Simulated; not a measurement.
# InAs monolayer: modes against uniaxial strain along a, the zigzag direction, with the width clamped, part 2 of 3

Wanted: the shifts of the zone-centre modes of InAs monolayer with strain.

DFT PBE, scalar-relativistic, plane waves, PAW; PAW set soft_1.

So far: The structure; Relaxation.

### 3. Tight relaxation

Phonons need small forces and stress, so the relaxation is finished with tight tolerances on 9×9×1 k points.

Contents of input.yaml:

```yaml
crystal:
  lattice:
    - [4.3603600456, 0.0, 0.0]
    - [-2.1801800228, 3.7761825691, 0.0]
    - [0.0, 0.0, 25.0]
  atoms:
    - { symbol: In, position: [0.3333333333, 0.6666666667, 0.4131041038] }
    - { symbol: As, position: [0.6666666667, 0.3333333333, 0.3868958962] }
  periodic: [true, true, false]
kpoints:
  mp_grid: { grid: [9, 9, 1] }
hamiltonian:
  xc: pbe
  pseudopotentials: { kind: paw, paw: { folder: soft_1 } }
scf:
  occupations: { method: fixed }
output:
  forces: true
  stress: true
  eigenvalues: true
  write_density: true
  write_potential: true
  elf: true
  volumetric_format: npy
relax:
  adjacent_minimum: "off"
  f_tol: 0.001
  max_steps: 60
  cell: { stress_2d_tol: 0.002 }
```

Launch:

```
$ dft run input.yaml --threads 8 --pin off --max-ram 16384MiB --backend cpu --events-out ev --progress --plain --runs-dir out
```

Numbers of over 12 decimals in the logs are rounded to 6 here.

The program printed:

```text
[...]
Crystal: 2 atoms, lattice volume = 411.638 Å³
Basis set: ecut = 420 eV, 8081 PW (Γ), exchange–correlation on 60×60×360 points (8 copies of the dense FFT grid, shifted against one another)
Bands: 18, of which v1, the nominal top of the filled ones, is band 14 counted from 1 (13 counted from 0)
Symmetry: 6 space group operations
[...]
k-points: 12 of 81 (time reversal used)
[...]
° read free of the cell's end (the report's vacuum.weakly_bound_levels)
--- Relaxed structure (3 steps of the walk, 3 accepted, 1 SCFs on fresh bases) ---
[...]
cell:  # Å, volume = 411.7309 Å³
    - [4.360853, 0, 0]
    - [-2.180426, 3.776609, 0]
    - [0, 0, 25.0]
  atoms:
    - { symbol: In, position: [0.333333, 0.666667, 0.413127] }
    - { symbol: As, position: [0.666667, 0.333333, 0.386873] }
[key lines of the parts left out:]
SCF converged after 7 iterations
Free energy (F): -10453.740447 eV
Fermi energy:    -5.039181 eV
P = ½ c Tr σ = 0.0012 N/m
```

The job ended after 4.1 s (8 threads of INTEL XEON PLATINUM 8581C at 2.30GHz (Emerald Rapids), shared host; peak memory 0.95 GiB; 27 s of CPU time).

Little changed from the start: no atom moved by 0.005 Å and no cell edge by 0.1 %.

Numbers from this step:

- gap on the k-mesh: 0.7909 eV
- area per atom: 8.235 Å²

Electrostatic potential energy in the ac plane at fractional y = 0.333, with atoms of As within 0.2 Å of it. With pseudopotentials it is smooth inside the atoms' cores, unlike the true potential.

Ten even steps from '0' (-7.2 eV) to '9' (0.5 eV), each cell a mean:
```
99999999999999
99999999999999
99999999999999
88888888888888
88888888888888
88888888888888
88888888888888
88888888888888
88888888888888
88888888888888
88888888888888
88888888999888
87777889999988
53234554333456
43233200576101
88888752121246
99999999999999
99999999999999
99999999999999
99999999999999
99999999999999
99999999999999
99999999999999
99999999999999
```
Columns run along a (4.4 Å; values clipped at the 3rd and 97th percentile), rows up along c (25.0 Å). Atoms in or near the plane, at fractional coordinates: As at (0.67, 0.39).

Valence density in the ac plane at fractional y = 0.333, with atoms of As within 0.2 Å of it. It is the smooth field of the valence electrons, not physical close to the nuclei.

Values in e/Å³, 24 rows by 14 columns, each cell a mean:
```
 0  0  0  0  0  0  0  0  0  0  0  0  0  0
 0  0  0  0  0  0  0  0  0  0  0  0  0  0
 0  0  0  0  0  0  0  0  0  0  0  0  0  0
 0  0  0  0  0  0  0  0  0  0  0  0  0  0
 0  0  0  0  0  0  0  0  0  0  0  0  0  0
 0  0  0  0  0  0  0  0  0  0  0  0  0  0
 0  0  0  0  0  0  0  0  0  0  0  0  0  0
 0  0  0  0  0  0  0  0  0  0  0  0  0  0
 0  0  0  0  0  0  0  0  0  0  0  0  0  0
 0  0  0  0  0  0  0  0  0  0  0  0  0  0
 0  0  0  0  0  0  0  0  0  0  0  0  0  0
 0  0  0  0  0  0  0  0  0  0  0  0  0  0
 0  0  0  0  0  0  0  0  0  0  0  0  0  0
 0  0  0  0  0  0  0  0  0  0  0  0  0  0
 0  0  0  0  0  0  0  2  9 21 13  3  1  0
 0  0  0  0  0  0  0  0  1  1  1  0  0  0
 0  0  0  0  0  0  0  0  0  0  0  0  0  0
 0  0  0  0  0  0  0  0  0  0  0  0  0  0
 0  0  0  0  0  0  0  0  0  0  0  0  0  0
 0  0  0  0  0  0  0  0  0  0  0  0  0  0
 0  0  0  0  0  0  0  0  0  0  0  0  0  0
 0  0  0  0  0  0  0  0  0  0  0  0  0  0
 0  0  0  0  0  0  0  0  0  0  0  0  0  0
 0  0  0  0  0  0  0  0  0  0  0  0  0  0
```
Columns run along a (4.4 Å), rows up along c (25.0 Å). Atoms in or near the plane, at fractional coordinates: As at (0.67, 0.39).

ELF in the ac plane at fractional y = 0.333, with atoms of As within 0.2 Å of it. It is the smooth field of the valence electrons, not physical close to the nuclei.

Values, 24 rows by 14 columns, each cell a mean:
```
0.00 0.00 0.00 0.00 0.00 0.00 0.00 0.00 0.00 0.00 0.00 0.00 0.00 0.00
0.00 0.00 0.00 0.00 0.00 0.00 0.00 0.00 0.00 0.00 0.00 0.00 0.00 0.00
0.00 0.00 0.00 0.00 0.00 0.00 0.00 0.00 0.00 0.00 0.00 0.00 0.00 0.00
0.00 0.00 0.00 0.00 0.00 0.00 0.00 0.00 0.00 0.00 0.00 0.00 0.00 0.00
0.00 0.00 0.00 0.00 0.00 0.00 0.00 0.00 0.00 0.00 0.00 0.00 0.00 0.00
0.00 0.00 0.00 0.00 0.00 0.00 0.00 0.00 0.00 0.00 0.00 0.00 0.00 0.00
0.00 0.00 0.00 0.00 0.00 0.00 0.00 0.00 0.00 0.00 0.00 0.00 0.00 0.00
0.00 0.00 0.00 0.00 0.00 0.00 0.00 0.00 0.00 0.00 0.00 0.00 0.00 0.00
0.00 0.00 0.00 0.00 0.00 0.00 0.00 0.00 0.00 0.00 0.00 0.00 0.00 0.00
0.00 0.00 0.00 0.00 0.00 0.00 0.00 0.00 0.00 0.00 0.00 0.00 0.00 0.00
0.00 0.00 0.00 0.00 0.00 0.00 0.00 0.01 0.01 0.01 0.01 0.01 0.00 0.00
0.03 0.03 0.03 0.03 0.03 0.04 0.05 0.06 0.08 0.08 0.08 0.07 0.05 0.04
0.20 0.19 0.18 0.18 0.19 0.22 0.26 0.30 0.33 0.34 0.33 0.31 0.27 0.23
0.36 0.29 0.27 0.28 0.33 0.46 0.57 0.61 0.59 0.58 0.59 0.60 0.59 0.51
0.43 0.27 0.22 0.25 0.37 0.59 0.67 0.56 0.30 0.16 0.23 0.49 0.66 0.64
0.32 0.14 0.08 0.11 0.26 0.52 0.69 0.75 0.74 0.70 0.72 0.75 0.72 0.60
0.09 0.03 0.01 0.02 0.06 0.19 0.35 0.51 0.58 0.61 0.60 0.53 0.40 0.25
0.01 0.00 0.00 0.00 0.00 0.02 0.04 0.08 0.11 0.13 0.12 0.09 0.06 0.03
0.00 0.00 0.00 0.00 0.00 0.00 0.00 0.00 0.01 0.01 0.01 0.00 0.00 0.00
0.00 0.00 0.00 0.00 0.00 0.00 0.00 0.00 0.00 0.00 0.00 0.00 0.00 0.00
0.00 0.00 0.00 0.00 0.00 0.00 0.00 0.00 0.00 0.00 0.00 0.00 0.00 0.00
0.00 0.00 0.00 0.00 0.00 0.00 0.00 0.00 0.00 0.00 0.00 0.00 0.00 0.00
0.00 0.00 0.00 0.00 0.00 0.00 0.00 0.00 0.00 0.00 0.00 0.00 0.00 0.00
0.00 0.00 0.00 0.00 0.00 0.00 0.00 0.00 0.00 0.00 0.00 0.00 0.00 0.00
```
Columns run along a (4.4 Å), rows up along c (25.0 Å). Atoms in or near the plane, at fractional coordinates: As at (0.67, 0.39).

The largest force component left is 0.11 meV/Å, within the tolerances set.

### 4. Zone-centre response at rest

The force constants come from the linear response of the density to a displacement.

The modes at rest are the reference of the series.

input.yaml, the sections that differ from step 3:

```yaml
crystal:
  lattice:
    - [4.3608525698, 0.0, 0.0]
    - [-2.1804262849, 3.7766091076, 0.0]
    - [0.0, 0.0, 25.0]
  atoms:
    - { symbol: In, position: [0.3333333333, 0.6666666667, 0.4131271892] }
    - { symbol: As, position: [0.6666666667, 0.3333333333, 0.3868728108] }
  periodic: [true, true, false]
output:
  eigenvalues: true
phonons:
  method: dfpt
# kpoints, hamiltonian, scf: as in step 3
# relax: removed
```

The program printed:

```text
[...]
Crystal: 2 atoms, lattice volume = 411.731 Å³
Basis set: ecut = 420 eV, 8105 PW (Γ), exchange–correlation on 60×60×360 points (8 copies of the dense FFT grid, shifted against one another)
Bands: 18, of which v1, the nominal top of the filled ones, is band 14 counted from 1 (13 counted from 0)
Symmetry: 6 space group operations
k-points: 25 of 81 (irreducible under 2 space group operations, time reversal used)
[...]
SCF iter   1: F=—  HF=-10454.174548 eV  |F-HF|=—  |Δ(HF+E_count)|=         —  Δρ=1.25e-2  dr2=1.77e0  ethr=3.10e-3  ⟨swp⟩=5.7  Hψ=2287  notcnv=0  defer=48
[...]
SCF iter  12: F=-10453.740447 eV  HF=-10453.740447 eV  |F-HF|=2.91e-11  |Δ(HF+E_count)|=  2.91e-11  Δρ=4.24e-8  dr2=3.98e-11  ethr=1.00e-12  ⟨swp⟩=8.0  Hψ=2246  notcnv=0
SCF 1 converged in 12 iterations: F = -10453.740447 eV  dr2 = 3.98e-11
[...]
DFPT response loops at Γ: preconditioner auto → none (the input reference at scf.mixing.eps_inf says where Resta's filter doesn't serve); β = 0.50; Broyden in place of MSR1
SCF converged after 12 iterations
Free energy (F): -10453.740447 eV
[...]
Internal energy: -10453.740447 eV  (E = F + TS)
E sigma→0 (E₀):  -10453.740447 eV
Fermi energy:    -5.039179 eV
[...]
--- Band table (eV; the first three rows and the last of 25) ---
  k-point 0: bands = [... 10 lower, -15.3721, -7.2620, -5.0472, -5.0472, -4.2482, -1.7963 (-1.7964°), -0.2466, -0.0640]
  k-point 1: bands = [... 10 lower, -15.2803, -7.4081, -5.8771, -5.2349, -3.3641, -1.6818 (-1.6818°), -0.3399, -0.1147]
  k-point 2: bands = [... 10 lower, -15.0228, -8.1994, -6.1607, -5.6372, -2.8160, -1.6682 (-1.6682°), -0.2320, 0.2612]
  k-point 24: bands = [... 10 lower, -14.4883, -9.4847, -6.8639, -5.5691, -2.7684, -0.6034 (-0.6034°), -0.1278, 0.8770]
  ° read free of the cell's end (the report's vacuum.weakly_bound_levels)
--- Phonons (Γ-DFPT): 4 representative perturbations + reference, on 25 of 81 k-points (Σ response iterations 18) ---
  k mesh reduced under 2 symmetry operations, with k and −k counted as one. Each operation leaves every solved perturbation unchanged. A smaller set is not used because it would not reduce the number of displacements times k-points to solve
  ASR residual: 8.628e-5 → 0.000e0 eV/Å²; symmetrization residual: 9.154e-5 eV/Å²
  ASR residual per site (eV/Å²): 2.18e-5 8.63e-5
  Γ frequencies (cm⁻¹): 0.00 0.00 0.00 120.00 222.48 222.48
  non-analytic LO–TO correction: not included (Born effective charges unavailable; polar crystals: no LO–TO splitting at Γ)
```

It took 11 s on 8 threads; peak memory 1.4 GiB; 69 s of CPU time.

Reading the cycles: dr2 is the Hartree energy of the density residual (eV), the measure of convergence; HF is the Harris–Foulkes estimate of the energy, which meets the free energy F at convergence.

Numbers from this step:

* sum-rule residual before enforcement: 8.63e-5 eV/Å²
* point group: 3m
* highest optical mode at the zone centre (no LO-TO term): 222.5 cm⁻¹
* lowest optical zone-centre mode: 120 cm⁻¹

Without the LO-TO term. Patterns of degenerate modes are one choice out of their space. Modes at Γ, with each element's share of the kinetic energy:

```csv
mode,frequency (cm⁻¹),symmetry,In %,As %
1,0.0,acoustic,61,39
2,0.0,acoustic,61,39
3,0.0,acoustic,61,39
4,120.0,A1,39,61
5,222.5,E,39,61
6,222.5,E,39,61
```

Displacements in mode 4 (120.0 cm⁻¹), the largest set to 1:
```
In1  0.00  0.00 -0.65
As2  0.00  0.00  1.00
```

Displacements in mode 5 (222.5 cm⁻¹), the largest set to 1:
```
In1  0.00 -0.65  0.00
As2  0.00  1.00  0.00
```

Before it was imposed, the acoustic sum rule was missed by 8.6e-5 eV/Å². Small misses are needed for a sound result but don't prove that mesh and cutoff are converged. The lowest optical mode is real, 120 cm⁻¹.

### 5. A member of the series: uniaxial strain of +5 % along a, the zigzag direction, with the width clamped

The cell takes a uniaxial strain of +5 % along a, the zigzag direction, with the width clamped. The cell is held, and the atoms relax in it.

input.yaml, the sections that differ from step 4:

```yaml
crystal:
  lattice:
    - [4.5788951983, 0.0, 0.0]
    - [-2.2894475991, 3.7766091076, 0.0]
    - [0.0, 0.0, 25.0]
  atoms:
    - { symbol: In, position: [0.3310273348, 0.6620546697, 0.4122292496] }
    - { symbol: As, position: [0.6689726652, 0.3379453303, 0.3877707504] }
  periodic: [true, true, false]
scf:
  occupations: { method: gaussian, width: 0.02 }
output:
  forces: true
  stress: true
  eigenvalues: true
relax:
  adjacent_minimum: "off"
  f_tol: 0.001
  max_steps: 60
# kpoints, hamiltonian: as in step 4
# phonons: removed
```

The program printed:

```text
[...]
--- Relaxed structure (4 steps of the walk, 4 accepted, 0 SCFs on fresh bases) ---
  F+E_penalty+E_count = -10453.69551715 eV   max|allowed force component| = 2.320e-4 eV/Å
  cell:  # Å, volume = 432.3174 Å³
    - [4.5788951983, -3.0311020378753754e-11, 0.0]
    - [-2.289447599125, 3.776609, 0.0]
    - [0.0, 0.0, 25.0]
  atoms:
    - { symbol: In, position: [0.330512, 0.661025, 0.412049] }
    - { symbol: As, position: [0.669488, 0.338975, 0.387951] }
[key lines of the parts left out:]
SCF converged after 3 iterations
Free energy (F): -10453.695517 eV
Fermi energy:    -4.854764 eV
P = ½ c Tr σ = -1.1665 N/m
```

Elapsed: 6.5 s, on 8 threads; peak memory 1 GiB.

Step by step:

| step | energy less that of the first step (eV) | largest force component (eV/Å) |
| --- | --- | --- |
| 1 | 0.0000 | 0.0547 |
| 2 | -0.0002 | 0.0325 |
| 3 | -0.0003 | 0.0002 |
| 4 | -0.0003 | 0.0002 |

The run keeps the 2 symmetry operations that it works with, so distortions that break them were not tested.

The relaxed structure:

```cif
data_structure
_symmetry_space_group_name_H-M 'P 1'
_symmetry_Int_Tables_number 1
_cell_length_a 4.5789
_cell_length_b 4.4164
_cell_length_c 25.0000
_cell_angle_alpha 90.000
_cell_angle_beta 90.000
_cell_angle_gamma 121.225
_cell_volume 432.32
loop_
_atom_site_label
_atom_site_type_symbol
_atom_site_fract_x
_atom_site_fract_y
_atom_site_fract_z
_atom_site_occupancy
In1 In 0.33051 0.66102 0.41205 1
As2 As 0.66949 0.33898 0.38795 1
```

This step gave:

```
gap on the k-mesh : 0.3303 eV
area per atom     : 8.646 Å²
```

The largest force component left is 0.23 meV/Å.

### 6. Zone-centre modes of the member: uniaxial strain of +5 % along a, the zigzag direction, with the width clamped

The zone-centre modes follow for uniaxial strain of +5 % along a, the zigzag direction, with the width clamped.

input.yaml, the sections that differ from step 5:

```yaml
crystal:
  lattice:
    - [4.5788951983, 0.0, 0.0]
    - [-2.2894475991, 3.7766091076, 0.0]
    - [0.0, 0.0, 25.0]
  atoms:
    - { symbol: In, position: [0.3305122812, 0.6610245625, 0.4120494814] }
    - { symbol: As, position: [0.6694877188, 0.3389754375, 0.3879505186] }
  periodic: [true, true, false]
scf:
  occupations: { method: fixed }
output:
  eigenvalues: true
phonons:
  method: dfpt
# kpoints, hamiltonian: as in step 5
# relax: removed
```

The program printed:

```text
zone centre: on kpoints.mp_grid the ground state, and the responses unless they are solved on pairs of k-points, stand on 25 of the mesh's 81 k-points, reduced under 2 symmetry operations, with k and −k counted as one. Each operation leaves every solved displacement unchanged or reverses it
[...]
Crystal: 2 atoms, lattice volume = 432.317 Å³
Basis set: ecut = 420 eV, 8497 PW (Γ), exchange–correlation on 64×64×360 points (8 copies of the dense FFT grid, shifted against one another)
Bands: 18, of which v1, the nominal top of the filled ones, is band 14 counted from 1 (13 counted from 0)
Symmetry: 2 space group operations
k-points: 25 of 81 (time reversal used)
[...]
SCF iter   1: F=—  HF=-10454.107396 eV  |F-HF|=—  |Δ(HF+E_count)|=         —  Δρ=1.19e-2  dr2=1.68e0  ethr=3.10e-3  ⟨swp⟩=5.8  Hψ=2248  notcnv=0  defer=48
[...]
SCF iter  11: F=-10453.695517 eV  HF=-10453.695517 eV  |F-HF|=4.73e-11  |Δ(HF+E_count)|=  2.76e-10  Δρ=7.89e-8  dr2=5.79e-11  ethr=1.00e-12  ⟨swp⟩=20.3  Hψ=4131  notcnv=0
SCF 1 converged in 11 iterations: F = -10453.695517 eV  dr2 = 5.79e-11
[...]
SCF converged after 11 iterations
Free energy (F): -10453.695517 eV
[...]
Internal energy: -10453.695517 eV  (E = F + TS)
E sigma→0 (E₀):  -10453.695517 eV
Fermi energy:    -5.020303 eV
[...]
--- Band table (eV; the first three rows and the last of 25) ---
  k-point 0: bands = [... 10 lower, -15.2579, -7.1939, -5.3677, -5.0943, -4.6900, -1.7247 (-1.7248°), -0.3902, -0.2232]
  k-point 1: bands = [... 10 lower, -15.1709, -7.3968, -5.8752, -5.5506, -3.7791, -1.6605 (-1.6605°), -0.4967, -0.0765]
  k-point 2: bands = [... 10 lower, -14.9277, -8.2119, -6.0445, -5.9431, -3.2588, -1.7266 (-1.7265°), -0.3357, 0.2178]
  k-point 24: bands = [... 10 lower, -14.5249, -9.5213, -6.8201, -5.5299, -2.8045, -0.8248 (-0.8248°), -0.1455, 0.7978]
  ° read free of the cell's end (the report's vacuum.weakly_bound_levels)
[...]
ASR residual: 9.974e-5 → 0.000e0 eV/Å²; symmetrization residual: 3.741e-5 eV/Å²
  ASR residual per site (eV/Å²): 9.97e-5 8.50e-5
  Γ frequencies (cm⁻¹): 0.00 0.00 0.00 113.65 200.06 206.93
[...]
```

It took 13 s on 8 threads; peak memory 1.5 GiB.

Numbers from this step:

```yaml
sum_rule_residual_before_enforcement: 9.97e-5 eV/Å²
point_group: m
highest_optical_mode_at_the_zone_centre_no_lo_to_term: 206.9 cm⁻¹
lowest_optical_zone_centre_mode: 113.7 cm⁻¹
```

Without the LO-TO term. Patterns of degenerate modes are one choice out of their space. The modes at Γ (shares of kinetic energy by element, %):

```
mode  frequency (cm⁻¹)  symmetry  In %  As %
   1               0.0  acoustic    61    39
   2               0.0  acoustic    61    39
   3               0.0  acoustic    61    39
   4             113.7        A'    39    61
   5             200.1       A''    39    61
   6             206.9        A'    39    61
```

The lowest optical mode is real, 114 cm⁻¹, and the highest lies at 206.9 cm⁻¹.

Between step 4 and this run (strain 5 %) the value for the highest optical mode at the zone centre (no LO-TO term) moves from 222 cm⁻¹ to 207 cm⁻¹ (-7 %).

(Part 2 of 3 ends here.)

[Logs are printed without paths, hosts, clocks, repeated set-up lines and the standing remarks that a program may print on its own settings, such as how far it seeks lower states.]

[Hosts, paths, dates, database ids (printed as entryN), source tags and the programs' standing remarks are cut or masked in the printed files.]
